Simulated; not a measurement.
# Calculated records

Lattice dynamics of RbLuSeS (built on the sites of a database entry of RbLuS2). Symmetry: R3m, No. 160, trigonal system. Conventional cell: a = 3.958 Å, b = 3.958 Å, c = 22.765 Å, α = 90.00°, β = 90.00°, γ = 120.00°. Rb has 3 S at 3.23 Å and 3 Se at 3.28 Å nearest. Lu has 3 S at 2.67 Å and 3 Se at 2.77 Å nearest. Nearest to Se lie 3 Lu at 2.77 Å and 3 Rb at 3.28 Å. Nearest to S lie 3 Lu at 2.67 Å and 3 Rb at 3.23 Å. Farther neighbours and most contacts between anions are not listed. The calculation used DFT LDA, scalar-relativistic, plane waves, PAW, with cutoff 420 eV, 9×9×9 k-mesh, fixed occupations in one of its runs. The space group after relaxation (within 0.01 Å) is R3m. The volume per atom is 25.7 Å³ and the gap on the k-mesh is 1.66 eV. The highest optical mode at the zone centre (no LO-TO term) is 254 cm⁻¹. The top of the zone-centre spectrum with the field is 279 cm⁻¹, the lowest optical zone-centre mode is 74.4 cm⁻¹ and the mean high-frequency dielectric constant is 5.79. The mean static dielectric constant is 12.5, the largest Born charge (third of the trace) is 3.47 e and the imaginary modes at Γ (the only wavevector solved) are none. It took 4 runs, 8.2 min in all on 8 threads of Intel Xeon Platinum 8488C (Sapphire Rapids), shared host (the runs of this entry). The structure is stable against zone-centre distortions, since no mode there is imaginary; other wavevectors were not solved, so zone-boundary instabilities are untested. Without the field, the optical modes at Γ span 74 to 254 cm⁻¹. The structure was built from a prototype and need not be the compound's stable phase. Spin-orbit coupling is left out, which can matter for the heavy elements here. The starting cell was built on a prototype and not taken from a measurement, so the phase need not exist. With the macroscopic field of the longitudinal modes the top of the zone-centre spectrum lies at 279 cm⁻¹, against 254 cm⁻¹ without it. Averaged over orientations, the strongest Raman line at 532 nm and 300 K is at 203 cm⁻¹, among the modes without the field; their longitudinal partners can be Raman active too. The tensors are the static, non-resonant ones, while 532 nm light (2.33 eV) lies above the computed gap. These are harmonic frequencies at zero temperature: anharmonic shifts, linewidths and thermal expansion are left out.

[Hosts, paths, dates, database ids (printed as entryN), source tags and the programs' standing remarks are cut or masked in the printed files.]
